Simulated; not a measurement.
# Lattice dynamics of MgO(001) slab, 2 layers, part 2 of 3

Aim: the vibrations of MgO(001) slab, 2 layers, their spectra, and whether the structure is stable.

DFT PBEsol, scalar-relativistic, plane waves, PAW; PAW set soft_1.

So far: The structure; Bringing the structure to rest.

## Step 2: Bringing the structure to rest (continued)

Electrostatic potential energy in the ac plane at fractional y = 0.000, with atoms of Mg and O within 0.2 Å of it. With pseudopotentials it is smooth inside the atoms' cores, unlike the true potential.

Values in eV, 24 rows by 15 columns, each cell a mean:
```
  0   0   0   0   0   0   0   0   0   0   0   0   0   0   0
  0   0   0   0   0   0   0   0   0   0   0   0   0   0   0
  0   0   0   0   0   0   0   0   0   0   0   0   0   0   0
  0   0   0   0   0   0   0   0   0   0   0   0   0   0   0
  0   0   0   0   0   0   0   0   0   0   0   0   0   0   0
  0   0   0   0   0   0   0   0   0   0   0   0   0   0   0
  0   0   0   0   0   0   0   0   0   0   0   0   0   0   0
  0   0   0   0   0   0   0   0   0   0   0   0   0   0   0
  0   0   0   0   0   0   0   0   0   0   0   0   0   0   0
  0   0   0   0   0   0   0   0   0   0   0   0   0   0   0
  0   0   0   0   0   0   0   0   0   0   0   0   0   0   0
  0   0   0   0   0   0   0   0   0   0   0   0   0   0   0
  0   0   0   0   0   0   0   0   0   0   0   0   0   0   0
  0   0   0   0   0   0   0   0   0   0   0   0   0   0   0
  0   0   0   0   0   0   0   0   0   0   0   0   0   0   0
 -2  -2   0   0   0   0   0  -1  -1   0   0   0   0   0  -2
-32 -32 -29 -19  -4  -2  -2  -2  -2  -2  -2  -4 -19 -29 -32
-16 -15 -12  -8  -5  -3  -2  -2  -2  -2  -3  -5  -8 -12 -15
-31 -31 -31 -27 -14  -7  -4  -3  -3  -4  -7 -14 -27 -31 -31
 -6  -6  -5  -4  -3  -2  -1  -1  -1  -1  -2  -3  -4  -5  -6
  0   0   0   0   0   0   0   0   0   0   0   0   0   0   0
  0   0   0   0   0   0   0   0   0   0   0   0   0   0   0
  0   0   0   0   0   0   0   0   0   0   0   0   0   0   0
  0   0   0   0   0   0   0   0   0   0   0   0   0   0   0
```
Columns run along a (2.9 Å; values clipped at the 3rd and 97th percentile), rows up along c (28.0 Å). Atoms in or near the plane, at fractional coordinates: Mg at (0.00, 0.23), O at (0.00, 0.31).

## Step 3: Tight relaxation

Phonons need a cell at rest on their own settings, so the relaxation is repeated with tight tolerances on forces and stress, using the mesh and the filling of the phonon run that follows.

File input.yaml:

```yaml
crystal:
  lattice:
    - [2.0343398428, 2.0343398428, 0.0]
    - [-2.0343398428, 2.0343398428, 0.0]
    - [0.0, 0.0, 28.01000518]
  atoms:
    - { symbol: Mg, position: [0.0, 0.0, 0.2320677203] }
    - { symbol: Mg, position: [0.5, 0.5, 0.3072038687] }
    - { symbol: O, position: [0.5, 0.5, 0.2302104945] }
    - { symbol: O, position: [0.0, 0.0, 0.3090610944] }
  periodic: [true, true, false]
kpoints:
  mp_grid: { grid: [8, 8, 1] }
hamiltonian:
  xc: pbesol
  pseudopotentials: { kind: paw, paw: { folder: soft_1 }, xc_functional: pbe }
scf:
  occupations: { method: fixed }
output:
  forces: true
  stress: true
  eigenvalues: true
relax:
  adjacent_minimum: "off"
  f_tol: 0.001
  max_steps: 60
  cell: { stress_2d_tol: 0.002 }
```

The run is started by

```
$ dft run input.yaml --threads 8 --pin off --max-ram 16384MiB --backend cpu --events-out ev --progress --plain --runs-dir out
```

Numbers of over 12 decimals in the logs are rounded to 6 here.

Output:

```text
[...]
Crystal: 4 atoms, lattice volume = 231.841 Å³
Basis set: ecut = 420 eV, 4521 PW (Γ), exchange–correlation on 40×40×384 points (8 copies of the dense FFT grid, shifted against one another)
Bands: 20, of which v1, the nominal top of the filled ones, is band 16 counted from 1 (15 counted from 0)
Symmetry: 16 space group operations
[...]
k-points: 15 of 64
[...]
--- Relaxed structure (3 steps of the walk, 3 accepted, 1 SCFs on fresh bases) ---
[...]
cell:  # Å, volume = 231.8686 Å³
    - [2.034461, 2.034461, 0.0]
    - [-2.034461, 2.034461, 0.0]
    - [0.0, 0.0, 28.01000518]
  atoms:
    - { symbol: Mg, position: [0, 0, 0.232066] }
    - { symbol: Mg, position: [0.5, 0.5, 0.307205] }
    - { symbol: O, position: [0.5, 0.5, 0.230210] }
    - { symbol: O, position: [0, 0, 0.309062] }
[key lines of the parts left out:]
SCF converged after 10 iterations
Free energy (F): -4950.760388 eV
Fermi energy:    -5.278122 eV
P = ½ c Tr σ = 0.0004 N/m
```

Wall time 4.5 s (8 threads of Arm Neoverse V2, shared host); peak memory 0.58 GiB; 20 s of CPU time.

Little changed from the start: no atom moved by 0.005 Å and no cell edge by 0.1 %.

Numbers from this step:

```
area per atom : 2.07 Å²
```

The largest force component left is 0.071 meV/Å, within the tolerances set.

## Step 4: Modes at Γ

The zone centre comes first: it holds the modes that light can see, as far as symmetry allows. The response to a homogeneous field gives the Born charges and the dielectric tensor.

input.yaml, the sections that differ from step 3:

```yaml
crystal:
  lattice:
    - [2.0344611919, 2.0344611919, 0.0]
    - [-2.0344611919, 2.0344611919, 0.0]
    - [0.0, 0.0, 28.01000518]
  atoms:
    - { symbol: Mg, position: [0.0, 0.0, 0.2320661251] }
    - { symbol: Mg, position: [0.5, 0.5, 0.3072054638] }
    - { symbol: O, position: [0.5, 0.5, 0.2302099025] }
    - { symbol: O, position: [0.0, 0.0, 0.3090616865] }
  periodic: [true, true, false]
output:
  eigenvalues: true
phonons:
  method: dfpt
  dielectric: true
# kpoints, hamiltonian, scf: as in step 3
# relax: removed
```

Output:

```text
Warning: phonons.dielectric: true without phonons.rigid_motions: the static dielectric tensor ε⁰ will be withheld (ε∞, Z* and the rows of modes are given); for a crystal or a slab, whose only rigid motions are the translations, set phonons.rigid_motions: translations
Warning: crystal.symmetry: narrowed to the stabiliser of the run's FFT grids — unitary ops 16 → 8. A phonons.method: dfpt run fills in the rows of the dynamical matrix that it does not solve by its symmetry operations, which is exact only for operations that map its FFT grids onto themselves: filled in by any other, the frequencies could depend on the order in which like atoms are typed, or, by more than the grids' own error, on where the crystal sits among the grids' points. Excluded: 8 operations. The run can therefore solve more perturbations, solve them on more k-points, or both, and cost more. [rest of the remark cut]
[...]
Crystal: 4 atoms, lattice volume = 231.869 Å³
Basis set: ecut = 420 eV, 4521 PW (Γ), exchange–correlation on 40×40×384 points (8 copies of the dense FFT grid, shifted against one another)
Bands: 20, of which v1, the nominal top of the filled ones, is band 16 counted from 1 (15 counted from 0)
Symmetry: 16 space group operations
k-points: 21 of 64 (irreducible under 2 space group operations, time reversal used)
[...]
SCF iter   1: F=—  HF=-4955.006457 eV  |F-HF|=—  |Δ(HF+E_count)|=         —  Δρ=6.91e-2  dr2=1.35e1  ethr=3.10e-3  ⟨swp⟩=8.1  Hψ=2447  notcnv=0  defer=31
[...]
SCF iter  11: F=-4950.760388 eV  HF=-4950.760388 eV  |F-HF|=6.00e-11  |Δ(HF+E_count)|=  1.06e-10  Δρ=5.51e-8  dr2=5.04e-12  ethr=1.00e-12  ⟨swp⟩=20.1  Hψ=4180  notcnv=0
SCF 1 converged in 11 iterations: F = -4950.760388 eV  dr2 = 5.04e-12
[...]
DFPT response loops at Γ: preconditioner auto → none (the input reference at scf.mixing.eps_inf says where Resta's filter doesn't serve); β = 0.50; Broyden in place of MSR1
── the response to a field inside a basis, on 8×8×1 k-points: an SCF that follows is theirs, and a resumed run solves both again ──
Bands: 17, of which v1, the nominal top of the filled ones, is band 16 counted from 1 (15 counted from 0)
k-points: 10 of 64 (irreducible under 8 space group operations)
[...]
Eigensolver: Dense (10 Hₖ)
SCF iter   1: F=—  HF=-4950.757125 eV  |F-HF|=—  |Δ(HF+E_count)|=         —  Δρ=1.27e-4  dr2=8.82e-6  ethr=1.00e-1
[...]
SCF iter   4: F=-4950.757126 eV  HF=-4950.757126 eV  |F-HF|=4.41e-9  |Δ(HF+E_count)|=   3.58e-8  Δρ=2.35e-6  dr2=5.71e-9  ethr=2.31e-9
SCF 1 converged in 4 iterations: F = -4950.757126 eV  dr2 = 5.71e-9
[...]
SCF converged after 11 iterations
Free energy (F): -4950.760388 eV
[...]
Internal energy: -4950.760388 eV  (E = F + TS)
E sigma→0 (E₀):  -4950.760388 eV
Fermi energy:    -5.278123 eV
[...]
--- Band table (eV; the first three rows and the last of 21) ---
  k-point 0: bands = [... 12 lower, -5.8577, -5.8577, -5.2781, -5.2781, -1.6661 (-1.6662°), -0.7954 (-0.7960°), 0.2427, 0.4488]
  k-point 1: bands = [... 12 lower, -5.9055, -5.8316, -5.8194, -5.2947, -1.2177 (-1.2177°), -0.5896 (-0.5900°), 0.5562, 0.7154]
  k-point 2: bands = [... 12 lower, -6.8471, -5.7584, -5.7433, -5.3447, -0.2281 (-0.2282°), -0.0089 (-0.0090°), 1.4460, 1.5090]
  k-point 20: bands = [... 12 lower, -7.3508, -7.3508, -5.8680, -5.8680, 4.0654, 4.0654, 4.7362, 4.7362]
  ° read free of the cell's end (the report's vacuum.weakly_bound_levels)
--- Phonons (Γ-DFPT): 8 representative perturbations + reference, on 21 of 64 k-points (Σ response iterations 34) ---
  ASR residual: 4.382e-4 → 0.000e0 eV/Å²; symmetrization residual: 5.019e-6 eV/Å²
  The last average, over the group as it would stand without the narrowing to the FFT grids, took up to 1.398e-5 eV/Å² of the zone centre's force constants
  ASR residual per site (eV/Å²): 3.48e-4 4.38e-4 1.92e-4 1.27e-4
  Γ frequencies (cm⁻¹): 0.00 0.00 0.00 215.34 215.34 288.26 471.40 488.54 488.54 504.66 504.66 550.52
  ε∞ (high-frequency dielectric tensor):
        1.411830     0.000000     0.000000
        0.000000     1.411830     0.000000
        0.000000     0.000000     1.140611
  α∞ (the layer's polarisability for a field applied outside it; Å, Gaussian; ε∞ is over the cell's 28.010 Å):
        0.917954     0.000000     0.000000
        0.000000     0.917954     0.000000
        0.000000     0.000000     0.313418
  ε⁰ (static dielectric tensor): not given — the deck does not say what the cell's rigid motions are, and on a molecule in a box or a wire the rigid rotations would enter the sum over the modes at Γ. For a crystal or a slab, whose only rigid motions are the translations, set phonons.rigid_motions: translations.
  Born effective charges Z* (e; rows j = field, columns β = displacement):
    site 0:
         1.99535   -0.00000   -0.00000
         0.00000    1.99535    0.00000
         0.00000   -0.00000    0.51148
    site 1:
         1.99535   -0.00000    0.00000
        -0.00000    1.99535   -0.00000
        -0.00000   -0.00000    0.51148
    site 2:
        -1.99535    0.00000    0.00000
        -0.00000   -1.99535    0.00000
        -0.00000    0.00000   -0.51148
    site 3:
        -1.99535   -0.00000   -0.00000
        -0.00000   -1.99535   -0.00000
         0.00000    0.00000   -0.51148
  Z* charge neutrality: 3.426e-3 e pre-enforcement
  solved inside a basis spanned on kpoints, on 8×8×1 k-points, its susceptibility summed on 12×12×1: ε∞ is read to err by 2.1e-3, Z* by 1.6e-2 e (field_mesh: kpoints solves on kpoints); Z* is corrected for what the basis lacks
  optical modes at Γ without the LO–TO term, one row a degenerate level:
      ω (cm⁻¹)  modes    IR ((D/Å)²/amu)
        215.34      2             0.0000
        288.26      1             0.0000
        471.40      1             0.0000
        488.54      2            38.0821
        504.66      2             0.0000
        550.52      1             1.2511
```

It took 22 s on 8 threads; peak memory 0.88 GiB.

Reading the cycles: dr2 is the Hartree energy of the density residual (eV), the measure of convergence; HF is the Harris–Foulkes estimate of the energy, which meets the free energy F at convergence.

Numbers from this step:

```yaml
sum_rule_residual_before_enforcement: 4.38e-4 eV/Å²
miss_of_the_charge_sum_rule: 0.003426 e
estimated_error_of_the_dielectric_tensor: 0.002067
estimated_error_of_the_born_charges: 0.01564 e
point_group: 4/mmm
highest_optical_mode_at_the_zone_centre_no_lo_to_term: 550.5 cm⁻¹
lowest_optical_zone_centre_mode: 215.3 cm⁻¹
largest_born_charge_third_of_the_trace: 1.501 e
```

Without the LO-TO term. Patterns of degenerate modes are one choice out of their space. The modes at Γ (shares of kinetic energy by element, %):

| mode | frequency (cm⁻¹) | symmetry | Mg % | O % |
| --- | --- | --- | --- | --- |
| 1 | 0.0 | acoustic | 60 | 40 |
| 2 | 0.0 | acoustic | 60 | 40 |
| 3 | 0.0 | acoustic | 60 | 40 |
| 4 | 215.3 | Eg | 66 | 34 |
| 5 | 215.3 | Eg | 66 | 34 |
| 6 | 288.3 | A1g | 72 | 28 |
| 7 | 471.4 | A1g | 28 | 72 |
| 8 | 488.5 | Eu | 40 | 60 |
| 9 | 488.5 | Eu | 40 | 60 |
| 10 | 504.7 | Eg | 34 | 66 |
| 11 | 504.7 | Eg | 34 | 66 |
| 12 | 550.5 | A2u | 40 | 60 |

Displacements in mode 4 (215.3 cm⁻¹), the largest set to 1:
```
Mg1  1.00  0.00  0.00
Mg2 -1.00  0.00  0.00
O3   0.88  0.00  0.00
O4  -0.88  0.00  0.00
```

Displacements in mode 11 (504.7 cm⁻¹), the largest set to 1:
```
Mg1  0.58 -0.01  0.00
Mg2 -0.58  0.01  0.00
O3  -1.00  0.02  0.00
O4   1.00 -0.02  0.00
```

High-frequency dielectric tensor, averaged over the cell of height 28.0 Å or as lengthened by the program, vacuum included. Tensor:

|  | x | y | z |
| --- | --- | --- | --- |
| x | 1.412 | 0 | 0 |
| y | 0 | 1.412 | 0 |
| z | 0 | 0 | 1.141 |

Born charge (rows field, columns displacement) (e), principal values of the symmetric part by kind of site:

| atom | atoms with these values | low | middle | high | mean |
| --- | --- | --- | --- | --- | --- |
| Mg1 | 2 | 0.51 | 2.00 | 2.00 | 1.50 |
| O3 | 2 | -2.00 | -2.00 | -0.51 | -1.50 |

In full for O3:

```
-2.00  0.00  0.00
 0.00 -2.00  0.00
 0.00  0.00 -0.51
```

Transverse modes. Infrared lines, with heights relative to the strongest:

| position (cm⁻¹) | label | relative intensity |
| --- | --- | --- |
| 215 | Eg | 0.0 |
| 288 | A1g | 0.0 |
| 471 | A1g | 0.0 |
| 488 | Eu | 100 |
| 505 | Eg | 0.0 |
| 550 | A2u | 3.3 |

Before it was imposed, the acoustic sum rule was missed by 4.4e-4 eV/Å² and the charge sum rule by 0.0034 e. Small misses are needed for a sound result but don't prove that mesh and cutoff are converged. The lowest optical mode is real, 215 cm⁻¹.

[end of part 2 of 3]

[Logs are printed without paths, hosts, clocks, repeated set-up lines and the standing remarks that a program may print on its own settings, such as how far it seeks lower states.]

[Hosts, paths, dates, database ids (printed as entryN), source tags and the programs' standing remarks are cut or masked in the printed files.]
